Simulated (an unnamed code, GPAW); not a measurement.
# STM contrast on Br/Cr(110)

Wanted: filled- and empty-state images of Br/Cr(110), with its work function.

Calculated with GPAW 26.7.0 and the unnamed code; unnamed-code plane waves; slab in vacuum with a dipole correction, relaxation; PAW set soft_1, in the first sound run; inputs show where later runs differ.

## (1) Starting point

The cell holds 17 atoms: 16 Cr and 1 Br. Cell: a = 4.988 Å, b = 4.988 Å, c = 26.416 Å, α = 90.0°, β = 90.0°, γ = 70.5°. Vacuum lies along c.

## (2) Relaxation

The atoms are relaxed first, since the surface dipole, and with it the work function, follows the positions of the outer layers. The lowest 8 atoms are held at bulk positions and keep their forces.

File input.yaml:

```yaml
crystal:
  lattice:
    - [4.0729350596, -2.88, 0.0]
    - [4.0729350596, 2.88, 0.0]
    - [0.0, 0.0, 26.4163660157]
  atoms:
    - { symbol: Cr, position: [0.0, 0.0, 0.3406978838] }
    - { symbol: Cr, position: [0.25, 0.25, 0.4177890147] }
    - { symbol: Cr, position: [0.0, 0.0, 0.4948801456] }
    - { symbol: Cr, position: [0.25, 0.25, 0.5719712765] }
    - { symbol: Cr, position: [0.0, 0.5, 0.3406978838] }
    - { symbol: Cr, position: [0.25, 0.75, 0.4177890147] }
    - { symbol: Cr, position: [0.0, 0.5, 0.4948801456] }
    - { symbol: Cr, position: [0.25, 0.75, 0.5719712765] }
    - { symbol: Cr, position: [0.5, 0.0, 0.3406978838] }
    - { symbol: Cr, position: [0.75, 0.25, 0.4177890147] }
    - { symbol: Cr, position: [0.5, 0.0, 0.4948801456] }
    - { symbol: Cr, position: [0.75, 0.25, 0.5719712765] }
    - { symbol: Cr, position: [0.5, 0.5, 0.3406978838] }
    - { symbol: Cr, position: [0.75, 0.75, 0.4177890147] }
    - { symbol: Cr, position: [0.5, 0.5, 0.4948801456] }
    - { symbol: Cr, position: [0.75, 0.75, 0.5719712765] }
    - { symbol: Br, position: [0.0, 0.0, 0.6593021162] }
kpoints:
  mp_grid: { grid: [7, 7, 1] }
hamiltonian:
  xc: pbe
  pseudopotentials: { kind: paw, paw: { folder: soft_1 } }
scf:
  occupations: { method: fermi_dirac, width: 0.1 }
efield:
  axis: 3
  dipole_correction: true
  ramp_width: 0.05
relax:
  f_tol: 0.02
  max_steps: 60
  constraints: [{ sites: [0, 1, 4, 5, 8, 9, 12, 13] }]
output:
  write_potential: true
  write_density: true
  volumetric_format: npy
```

Command:

```
$ dft run input.yaml --threads 4 --pin off --max-ram 8192MiB --backend cpu --events-out ev --progress --plain --runs-dir out
```

Numbers of over 12 decimals in the logs are rounded to 6 here.

Output:

```text
Engine: dft, aarch64-unknown-linux-gnu
Pseudopotentials: kind: paw
Pseudopotential: Cr, paw, valence charge 14, recommended cutoff 420 eV (normal), soft_1/Cr.paw
Pseudopotential: Br, paw, valence charge 7, recommended cutoff 420 eV (normal), soft_1/Br.paw
Functional definition: PBE
  parameter kappa = 0.804
  parameter beta = 0.066725
  exchange = pbe_x(kappa = kappa, mu = beta*pi^2/3)
  correlation = pbe_c(beta = beta)
Crystal: 17 atoms, lattice volume = 619.731 Å³
Basis set: ecut = 420 eV, 12113 PW (Γ), exchange–correlation on 72×72×360 points (8 copies of the dense FFT grid, shifted against one another)
Bands: 139, of which v1, the nominal top of the filled ones, is band 116 counted from 1 (115 counted from 0)
Symmetry: 4 space group operations
Space group: Cmm2 (ITA 35), of the structure as read, at distance tolerance 8.5e-5 Å
k-points: 16 of 49
Non-local potential: Cr, projectors of the file, l = 0: 3, l = 1: 2, l = 2: 3, l = 3: 1
Non-local potential: Br, projectors of the file, l = 0: 2, l = 1: 2, l = 2: 2
PAW form: soft (Blöchl's): semilocal exchange-correlation on the pseudo side does not see the compensation charge
PAW one-centre angular grid: Cr, 590 points (default); XC on 64 Gauss nodes
PAW one-centre angular grid: Br, 110 points (default); XC on 64 Gauss nodes
Initial density: superposition of atomic densities (neutral atoms: chi_scale 0, normalization atom)
Initial wavefunctions: pseudopotential atomic-orbital guess
Functional: x = pbe(κ = 0.804, μ = 0.219515), c = pbe(β = 0.066725)
SCF iter   1: F=—  HF=-56847.399356 eV  |F-HF|=—  |Δ(HF+E_count)|=         —  Δρ=1.35e-1  dr2=1.49e2  ethr=3.10e-3  p=-0.000 e·Å  D=-6.58e-7 V/Å  ΔV_dip=0.00 eV  dr2_dipole=3.18e-1  V_vac-E_F(+/−)=5.89/5.89 eV  ⟨swp⟩=9.6  Hψ=10862  notcnv=0
efield: sawtooth ramp at fractional position 0.9750 (placed from the atoms, in the widest stretch of the axis that holds none; the zero of the levels goes with the place), width 0.0500; the density the first Hamiltonian is built on has a dipole p = -0.000 e·Å; the dipole correction subtracts the counter field D = -6.58e-7 V/Å, which shifts the + side's vacuum level by +0.00 eV against the − side's; the planar-averaged density in the ramp window peaks in size at 1.8e-5 e/Å³
preconditioner: auto → LDOS  [metal: Δε(μ)=0.023 eV  Ē_g=4.230 eV  σ=0.100 eV  W_gap=0.06  n_scr=122 (ndim 8)  ℏωp=15.1 eV  f_vac=0.583  D(μ)=15.12/eV (n_scr^D=90)  β→1.0]
SCF iter   2: F=—  HF=-56907.792821 eV  |F-HF|=—  |Δ(HF+E_count)|=    6.04e1  Δρ=2.91e-1  dr2=7.28e2  ethr=3.10e-3  p=0.111 e·Å  D=3.24e-2 V/Å  ΔV_dip=-0.86 eV  dr2_dipole=6.83e0  V_vac-E_F(+/−)=5.40/6.25 eV  ⟨swp⟩=12.8  Hψ=11196  notcnv=0  recentre
SCF iter   3: F=—  HF=-56821.079121 eV  |F-HF|=—  |Δ(HF+E_count)|=    8.67e1  Δρ=4.11e-2  dr2=1.75e1  ethr=3.10e-3  p=0.003 e·Å  D=8.01e-4 V/Å  ΔV_dip=-0.02 eV  dr2_dipole=3.68e-1  V_vac-E_F(+/−)=4.97/5.00 eV  ⟨swp⟩=8.3  Hψ=8343  notcnv=0
SCF iter   4: F=—  HF=-56819.775234 eV  |F-HF|=—  |Δ(HF+E_count)|=    1.30e0  Δρ=1.43e-2  dr2=1.26e0  ethr=3.10e-3  p=0.041 e·Å  D=1.19e-2 V/Å  ΔV_dip=-0.31 eV  dr2_dipole=4.94e-2  V_vac-E_F(+/−)=4.77/5.08 eV  ⟨swp⟩=8.1  Hψ=4952  notcnv=0
SCF iter   5: F=—  HF=-56819.544708 eV  |F-HF|=—  |Δ(HF+E_count)|=   2.31e-1  Δρ=3.58e-3  dr2=9.61e-2  ethr=5.45e-4  p=0.030 e·Å  D=8.62e-3 V/Å  ΔV_dip=-0.23 eV  dr2_dipole=1.29e-3  V_vac-E_F(+/−)=4.78/5.01 eV  ⟨swp⟩=6.4  Hψ=5220  notcnv=0
SCF iter   6: F=—  HF=-56819.549148 eV  |F-HF|=—  |Δ(HF+E_count)|=   4.44e-3  Δρ=1.92e-3  dr2=3.38e-2  ethr=4.16e-5  p=0.027 e·Å  D=8.00e-3 V/Å  ΔV_dip=-0.21 eV  dr2_dipole=9.02e-5  V_vac-E_F(+/−)=4.76/4.97 eV  ⟨swp⟩=5.6  Hψ=4567  notcnv=0
SCF iter   7: F=—  HF=-56819.550721 eV  |F-HF|=—  |Δ(HF+E_count)|=   1.57e-3  Δρ=7.88e-4  dr2=6.84e-3  ethr=1.46e-5  p=0.024 e·Å  D=6.89e-3 V/Å  ΔV_dip=-0.18 eV  dr2_dipole=2.39e-4  V_vac-E_F(+/−)=4.74/4.93 eV  ⟨swp⟩=2.0  Hψ=2942  notcnv=0
SCF iter   8: F=—  HF=-56819.550672 eV  |F-HF|=—  |Δ(HF+E_count)|=   4.97e-5  Δρ=3.06e-4  dr2=1.15e-3  ethr=2.96e-6  p=0.023 e·Å  D=6.62e-3 V/Å  ΔV_dip=-0.17 eV  dr2_dipole=1.15e-4  V_vac-E_F(+/−)=4.74/4.91 eV  ⟨swp⟩=2.2  Hψ=3274  notcnv=0
SCF iter   9: F=—  HF=-56819.550653 eV  |F-HF|=—  |Δ(HF+E_count)|=   1.90e-5  Δρ=1.44e-4  dr2=1.65e-4  ethr=4.99e-7  p=0.022 e·Å  D=6.41e-3 V/Å  ΔV_dip=-0.17 eV  dr2_dipole=1.71e-6  V_vac-E_F(+/−)=4.73/4.90 eV  ⟨swp⟩=2.8  Hψ=3475  notcnv=0
SCF iter  10: F=—  HF=-56819.550646 eV  |F-HF|=—  |Δ(HF+E_count)|=   6.38e-6  Δρ=3.35e-5  dr2=1.16e-5  ethr=7.14e-8  p=0.022 e·Å  D=6.32e-3 V/Å  ΔV_dip=-0.17 eV  dr2_dipole=1.37e-6  V_vac-E_F(+/−)=4.73/4.90 eV  ⟨swp⟩=3.1  Hψ=3298  notcnv=0
SCF iter  11: F=-56819.550645 eV  HF=-56819.550648 eV  |F-HF|=3.11e-6  |Δ(HF+E_count)|=   2.05e-6  Δρ=1.99e-5  dr2=4.41e-6  ethr=4.33e-9  p=0.021 e·Å  D=6.25e-3 V/Å  ΔV_dip=-0.17 eV  dr2_dipole=6.35e-7  V_vac-E_F(+/−)=4.73/4.90 eV  ⟨swp⟩=23.1  Hψ=34899  notcnv=0
SCF 1 converged in 11 iterations: F = -56819.550645 eV  dr2 = 4.41e-6
  greatest PAW one-centre occupation: 1.000 electrons in one spin orbital (limit 2), on the Cr atom at site 10 (counted from 0), in its partial waves of l = 0
relax step   1: F+E_penalty+E_count = -56819.55064517 eV  Δ(F+E_penalty+E_count) = +0.000e0 eV  max|allowed force component| = 1.464e0 eV/Å  Δτ_max = 0.0000 Å  (11 SCF iters, dr2 threshold 1.00e-5 eV, accepted)
Initial density: handed on by an earlier stage of this run
Initial wavefunctions: those handed on with the density
iter 1 solved again at ethr=2.71e-4 eV; its pass at ethr=3.10e-3 eV (dr2=6.26e-1 eV) is discarded
SCF iter   1: F=—  HF=-56819.892453 eV  |F-HF|=—  |Δ(HF+E_count)|=         —  Δρ=5.61e-3  dr2=5.88e-1  ethr=2.71e-4  p=0.021 e·Å  D=6.25e-3 V/Å  ΔV_dip=-0.17 eV  dr2_dipole=4.15e-2  V_vac-E_F(+/−)=4.74/4.90 eV  ⟨swp⟩=2.1  Hψ=7616  notcnv=0
efield: sawtooth ramp at fractional position 0.9750 (handed on by an earlier solve), width 0.0500; the density the first Hamiltonian is built on has a dipole p = 0.021 e·Å; the dipole correction subtracts the counter field D = 6.25e-3 V/Å, which shifts the + side's vacuum level by -0.17 eV against the − side's; the planar-averaged density in the ramp window peaks in size at 8.4e-6 e/Å³
preconditioner: auto → LDOS  [metal: Δε(μ)=0.034 eV  Ē_g=3.374 eV  σ=0.100 eV  W_gap=0.09  n_scr=122 (ndim 8)  ℏωp=15.1 eV  f_vac=0.596  D(μ)=18.29/eV (n_scr^D=122)  β→1.0]
[...]
relax step   4: F+E_penalty+E_count = -56820.01174803 eV  Δ(F+E_penalty+E_count) = -1.924e-2 eV  max|allowed force component| = 3.844e-2 eV/Å  Δτ_max = 0.0720 Å  (8 SCF iters, dr2 threshold 1.74e-6 eV, accepted)
SCF iter   1: F=—  HF=-56820.012466 eV  |F-HF|=—  |Δ(HF+E_count)|=         —  Δρ=7.89e-4  dr2=1.24e-2  ethr=4.70e-5  p=0.108 e·Å  D=3.15e-2 V/Å  ΔV_dip=-0.83 eV  dr2_dipole=1.46e-3  V_vac-E_F(+/−)=4.07/4.90 eV  ⟨swp⟩=1.9  Hψ=2815  notcnv=0
efield: sawtooth ramp at fractional position 0.9750 (handed on by an earlier solve), width 0.0500; the density the first Hamiltonian is built on has a dipole p = 0.108 e·Å; the dipole correction subtracts the counter field D = 3.15e-2 V/Å, which shifts the + side's vacuum level by -0.83 eV against the − side's; the planar-averaged density in the ramp window peaks in size at 2.0e-5 e/Å³
preconditioner: auto → LDOS  [metal: Δε(μ)=0.015 eV  Ē_g=3.487 eV  σ=0.100 eV  W_gap=0.04  n_scr=122 (ndim 8)  ℏωp=15.1 eV  f_vac=0.602  D(μ)=17.84/eV (n_scr^D=118)  β→1.0]
SCF iter   2: F=—  HF=-56820.012218 eV  |F-HF|=—  |Δ(HF+E_count)|=   2.49e-4  Δρ=4.91e-4  dr2=2.22e-3  ethr=5.35e-6  p=0.107 e·Å  D=3.11e-2 V/Å  ΔV_dip=-0.82 eV  dr2_dipole=3.58e-6  V_vac-E_F(+/−)=4.08/4.91 eV  ⟨swp⟩=1.4  Hψ=2596  notcnv=0
SCF iter   3: F=—  HF=-56820.012080 eV  |F-HF|=—  |Δ(HF+E_count)|=   1.38e-4  Δρ=2.84e-4  dr2=6.44e-4  ethr=9.63e-7  p=0.107 e·Å  D=3.13e-2 V/Å  ΔV_dip=-0.83 eV  dr2_dipole=1.30e-5  V_vac-E_F(+/−)=4.08/4.90 eV  ⟨swp⟩=2.0  Hψ=3057  notcnv=0
SCF iter   4: F=—  HF=-56820.012056 eV  |F-HF|=—  |Δ(HF+E_count)|=   2.36e-5  Δρ=6.57e-5  dr2=3.16e-5  ethr=2.79e-7  p=0.107 e·Å  D=3.13e-2 V/Å  ΔV_dip=-0.83 eV  dr2_dipole=4.61e-8  V_vac-E_F(+/−)=4.08/4.90 eV  ⟨swp⟩=2.1  Hψ=3164  notcnv=0
SCF iter   5: F=—  HF=-56820.012235 eV  |F-HF|=—  |Δ(HF+E_count)|=   1.78e-4  Δρ=1.04e-5  dr2=8.18e-7  ethr=1.37e-8  p=0.107 e·Å  D=3.12e-2 V/Å  ΔV_dip=-0.83 eV  dr2_dipole=2.35e-9  V_vac-E_F(+/−)=4.08/4.90 eV  ⟨swp⟩=2.8  Hψ=3601  notcnv=0
SCF iter   6: F=—  HF=-56820.012235 eV  |F-HF|=—  |Δ(HF+E_count)|=   3.26e-7  Δρ=7.69e-6  dr2=4.11e-7  ethr=4.33e-11  p=0.107 e·Å  D=3.12e-2 V/Å  ΔV_dip=-0.83 eV  dr2_dipole=1.69e-9  V_vac-E_F(+/−)=4.08/4.90 eV  ⟨swp⟩=11.6  Hψ=19016  notcnv=0
SCF iter   7: F=—  HF=-56820.012235 eV  |F-HF|=—  |Δ(HF+E_count)|=   1.75e-7  Δρ=3.96e-6  dr2=1.11e-7  ethr=1.78e-10  p=0.107 e·Å  D=3.12e-2 V/Å  ΔV_dip=-0.83 eV  dr2_dipole=1.14e-10  V_vac-E_F(+/−)=4.08/4.90 eV  ⟨swp⟩=1.0  Hψ=2224  notcnv=0
SCF iter   8: F=-56820.012235 eV  HF=-56820.012235 eV  |F-HF|=8.75e-9  |Δ(HF+E_count)|=   3.83e-8  Δρ=6.76e-7  dr2=4.29e-9  ethr=4.33e-11  p=0.107 e·Å  D=3.12e-2 V/Å  ΔV_dip=-0.83 eV  dr2_dipole=3.21e-11  V_vac-E_F(+/−)=4.08/4.90 eV  ⟨swp⟩=10.1  Hψ=14668  notcnv=0
SCF 5 converged in 8 iterations: F = -56820.012235 eV  dr2 = 4.29e-9
relax step   5: F+E_penalty+E_count = -56820.01223507 eV  Δ(F+E_penalty+E_count) = -4.870e-4 eV  max|allowed force component| = 1.234e-2 eV/Å  Δτ_max = 0.0063 Å  (8 SCF iters, accepted)
NSCF: frozen V_eff on 16 k-points
the band table was solved once a step of the walk had ended and its energy, with any forces and stress, was formed, with the checks that follow a solve (9342 applications of the Hamiltonian). They found nothing against the state; the energy, forces and stress were not computed again (output.eigenvalues in the input reference)
WARN: The output density's exchange-correlation potential varies sharply where the density is thin. Do not read a vacuum level from v_tot or v_xc, or from such a field of the output density. On a cell that repeats whose density bears no net charge and no dipole along the vacuum's axis use v_es (v_loc + v_h of the components); under efield.dipole_correction with no amplitude use v_es + v_field, which holds any externa [...]
SCF converged after 8 iterations
Free energy (F): -56820.012235 eV
Harris-Foulkes:  -56820.012235 eV  (|F-HF|=8.75e-9)
Internal energy: -56819.414252 eV  (E = F + TS)
E sigma→0 (E₀):  -56819.713244 eV
Entropy (-TS):   -0.597983 eV (-35.175 meV/atom)
Fermi energy:    3.225465 eV
Dipole field:    D = 0.031239 V/Å  (p = 0.106988 e·Å, saw-weighted, corrected)
Work function:   Φ+ = 4.0797 eV   Φ− = 4.9049 eV
Levels:          The Fermi level and band energies are counted from a zero that moves with the ramp; work functions are not
--- Per-component energies (eV) ---
  E_band       = -5954.518739
  E_kinetic    = 4966.297440
  E_local      = -449281.775927  (includes V_loc(G=0)·N_el)
  E_nonlocal   = 732.142105
  E_hartree    = 222206.064869
  E_xc         = -2044.907653
  E_vxc        = -2460.478421  (∫ρ·V_xc dr)
  E_paw        = -21815.644140  (= ΣΔE_a)
  E_vpaw       = -4330.391915  (= ΣTr[D̂ρ^β])
  E_aug_tail   = 0.013063  (compensation charges beyond the density's cutoff)
  E_efield     = 0.001671  (sawtooth field / dipole correction)
  E_vefield    = 7.560898  (∫n·V_field dr)
  E_ewald      = 188418.394318
  E_smearing   = -0.597983  (= −TS)
  E_closure    = 0.000000  (closes the sum)
  Σ components = -56820.012235   (vs F -56820.012235, Δ=0.00e0)
--- Forces (eV/Å), atoms counted from 1 ---
  atom   1  Cr     0.00000000     0.00000000     0.59490044
  atom   2  Cr    -0.00411045     0.00000000    -0.77504121
  atom   3  Cr     0.00000000     0.00000000    -0.00339899
  atom   4  Cr     0.00416975     0.00000000    -0.00515093
  atom   5  Cr     0.00000000     0.00000000     0.72943915
  atom   6  Cr     0.00000000    -0.02892511    -0.58407995
  atom   7  Cr    -0.00000000     0.00000000     0.00132816
  atom   8  Cr     0.00000000    -0.00802023     0.01056075
  atom   9  Cr     0.00000000     0.00000000     0.72943915
  atom  10  Cr     0.00000000     0.02892511    -0.58407995
  atom  11  Cr     0.00000000    -0.00000000     0.00132816
  atom  12  Cr     0.00000000     0.00802023     0.01056075
  atom  13  Cr     0.00000000     0.00000000     0.66788747
  atom  14  Cr     0.00411045     0.00000000    -0.77504121
  atom  15  Cr     0.00000000     0.00000000    -0.01234462
  atom  16  Cr    -0.00416975     0.00000000    -0.00515093
  atom  17  Br     0.00000000     0.00000000    -0.00110777
  max |Σ_I F_I| component: 4.85e-5 eV/Å
--- Band table (eV; the first three rows and the last of 16) ---
  k-point 0: bands = [... 112 lower, 3.6409, 3.6542, 3.7711, 3.8946, 3.9337, 3.9339, 4.0149, 4.0863, ... 19 higher]
  k-point 1: bands = [... 112 lower, 3.4655, 3.5447, 3.5865, 3.6614, 3.7188, 3.8912, 3.9440, 3.9754, ... 19 higher]
  k-point 2: bands = [... 112 lower, 2.9644, 3.0101, 3.0983, 3.3917, 3.6998, 3.7325, 3.7802, 3.7901, ... 19 higher]
  k-point 15: bands = [... 112 lower, 2.6512, 2.7108, 2.7476, 2.8166, 2.8248, 2.8390, 3.0116, 3.0449, ... 19 higher]
--- Relaxed structure (5 steps of the walk, 5 accepted, 0 SCFs on fresh bases) ---
  F+E_penalty+E_count = -56820.01223507 eV   max|allowed force component| = 1.234e-2 eV/Å
  atoms:
    - { symbol: Cr, position: [0.0, 0.0, 0.340698] }
    - { symbol: Cr, position: [0.250000, 0.250000, 0.417789] }
    - { symbol: Cr, position: [0.0, 0.0, 0.493131] }
    - { symbol: Cr, position: [0.252383, 0.252383, 0.567568] }
    - { symbol: Cr, position: [2.7755575615628914e-17, 0.500000, 0.340698] }
    - { symbol: Cr, position: [0.250000, 0.750000, 0.417789] }
    - { symbol: Cr, position: [2.7755575615628914e-17, 0.500000, 0.494568] }
    - { symbol: Cr, position: [0.255184, 0.744816, 0.565573] }
    - { symbol: Cr, position: [0.500000, 2.7755575615628914e-17, 0.340698] }
    - { symbol: Cr, position: [0.750000, 0.250000, 0.417789] }
    - { symbol: Cr, position: [0.500000, 2.7755575615628914e-17, 0.494568] }
    - { symbol: Cr, position: [0.744816, 0.255184, 0.565573] }
    - { symbol: Cr, position: [0.500000, 0.500000, 0.340698] }
    - { symbol: Cr, position: [0.75, 0.75, 0.417789] }
    - { symbol: Cr, position: [0.500000, 0.500000, 0.492579] }
    - { symbol: Cr, position: [0.747617, 0.747617, 0.567568] }
    - { symbol: Br, position: [0.0, 0.0, 0.641522] }
```

Wall time 4.9 min (4 threads of Arm Neoverse V1, shared host); peak memory 2.3 GiB; 19 min of CPU time.

This run has no spin polarisation although its electron count is odd.

The steps of the relaxation:

```csv
step,energy less that of the first step (eV),largest force component (eV/Å)
1,0.0000,1.4637
2,-0.2961,0.8507
3,-0.4419,0.1669
4,-0.4611,0.0384
5,-0.4616,0.0123
```

The run keeps the 4 symmetry operations that it works with, so distortions that break them were not tested.

The atoms that moved most (Å):

```csv
atom,dx,dy,dz,length
Br17,0.000,0.000,-0.470,0.470
Cr12,0.000,0.030,-0.169,0.172
Cr8,0.000,-0.030,-0.169,0.172
Cr16,-0.019,0.000,-0.116,0.118
Cr4,0.019,0.000,-0.116,0.118
Cr15,0.000,0.000,-0.061,0.061
Cr3,0.000,0.000,-0.046,0.046
Cr11,0.000,0.000,-0.008,0.008
```

The relaxed structure:

```cif
data_structure
_symmetry_space_group_name_H-M 'P 1'
_symmetry_Int_Tables_number 1
_cell_length_a 4.9883
_cell_length_b 4.9883
_cell_length_c 26.4164
_cell_angle_alpha 90.000
_cell_angle_beta 90.000
_cell_angle_gamma 70.529
_cell_volume 619.73
loop_
_atom_site_label
_atom_site_type_symbol
_atom_site_fract_x
_atom_site_fract_y
_atom_site_fract_z
_atom_site_occupancy
Cr1 Cr 0.00000 0.00000 0.34070 1
Cr2 Cr 0.25000 0.25000 0.41779 1
Cr3 Cr 0.00000 0.00000 0.49313 1
Cr4 Cr 0.25238 0.25238 0.56757 1
Cr5 Cr 0.00000 0.50000 0.34070 1
Cr6 Cr 0.25000 0.75000 0.41779 1
Cr7 Cr 0.00000 0.50000 0.49457 1
Cr8 Cr 0.25518 0.74482 0.56557 1
Cr9 Cr 0.50000 0.00000 0.34070 1
Cr10 Cr 0.75000 0.25000 0.41779 1
Cr11 Cr 0.50000 0.00000 0.49457 1
Cr12 Cr 0.74482 0.25518 0.56557 1
Cr13 Cr 0.50000 0.50000 0.34070 1
Cr14 Cr 0.75000 0.75000 0.41779 1
Cr15 Cr 0.50000 0.50000 0.49258 1
Cr16 Cr 0.74762 0.74762 0.56757 1
Br17 Br 0.00000 0.00000 0.64152 1
```

Numbers from this step:

* free energy: -56820.0122 eV
* smearing term TS: 0.5980 eV
* symmetry operations: 4
* upper work function: 4.080 eV
* lower work function: 4.905 eV
* dipole along the normal: 0.1070 e·Å
* dipole field: 0.03124 V/Å
* vacuum level above: 7.305 eV
* vacuum level below: 8.130 eV

The electrostatic potential energy of an electron (with the applied field's), less the Fermi level, planar mean oscillates, so the rows of the table below give means over windows of 2.05 Å about each position, cut where the curve ends. Its maxima inside the range that stand out by 2 % of the span (Å: eV): 2.8: 4.90, 10.0: -1.97, 12.0: -2.39, 13.9: -3.43, 16.1: -0.394. Its minima: 9.0: -14.3, 11.0: -14.7, 13.1: -14.7, 15.0: -14.5, 16.9: -2.72.

Electrostatic potential energy of an electron (with the applied field's), less the Fermi level, planar mean against z; means over each step:

```csv
z (Å),"electrostatic potential energy of an electron (with the applied field's), less the Fermi level, planar mean (eV)"
1.02,4.84
3.07,4.90
5.12,4.89
7.17,3.25
9.22,-9.04
11.28,-9.40
13.32,-9.76
15.37,-8.48
17.42,0.318
19.47,4.05
21.52,4.08
23.57,4.08
25.62,4.13
```

The valence density, planar mean by z:

z (Å), valence density, planar mean (e/Å³) and a bar:
```
      5.0       0.00 
      5.5       0.00 
      6.0       0.00 
      6.5       0.00 
      7.0       0.01 
      7.5       0.04 #
      8.0       0.14 ##
      8.5       0.89 ##########
      9.0       2.56 ##############################
      9.5       0.93 ###########
     10.0       0.33 ####
     10.5       0.83 ##########
     11.0       2.58 ##############################
     11.5       1.07 ############
     12.0       0.34 ####
     12.5       0.81 #########
     13.0       2.52 #############################
     13.5       1.08 #############
     14.0       0.38 ####
     14.5       1.07 ############
     15.0       2.56 ##############################
     15.5       0.80 #########
     16.0       0.19 ##
     16.5       0.20 ##
     17.0       0.18 ##
     17.5       0.14 ##
     18.0       0.05 #
     18.5       0.01 
     19.0       0.00 
     19.5       0.00 
     20.0       0.00
```

The relaxation lowered the energy of the cell by 0.462 eV.

(Continued in part 2 of 2.)

[Logs are printed without paths, hosts, clocks, repeated set-up lines and the standing remarks that a program may print on its own settings, such as how far it seeks lower states.]

[Hosts, paths, dates, database ids (printed as entryN), source tags and the programs' standing remarks are cut or masked in the printed files.]
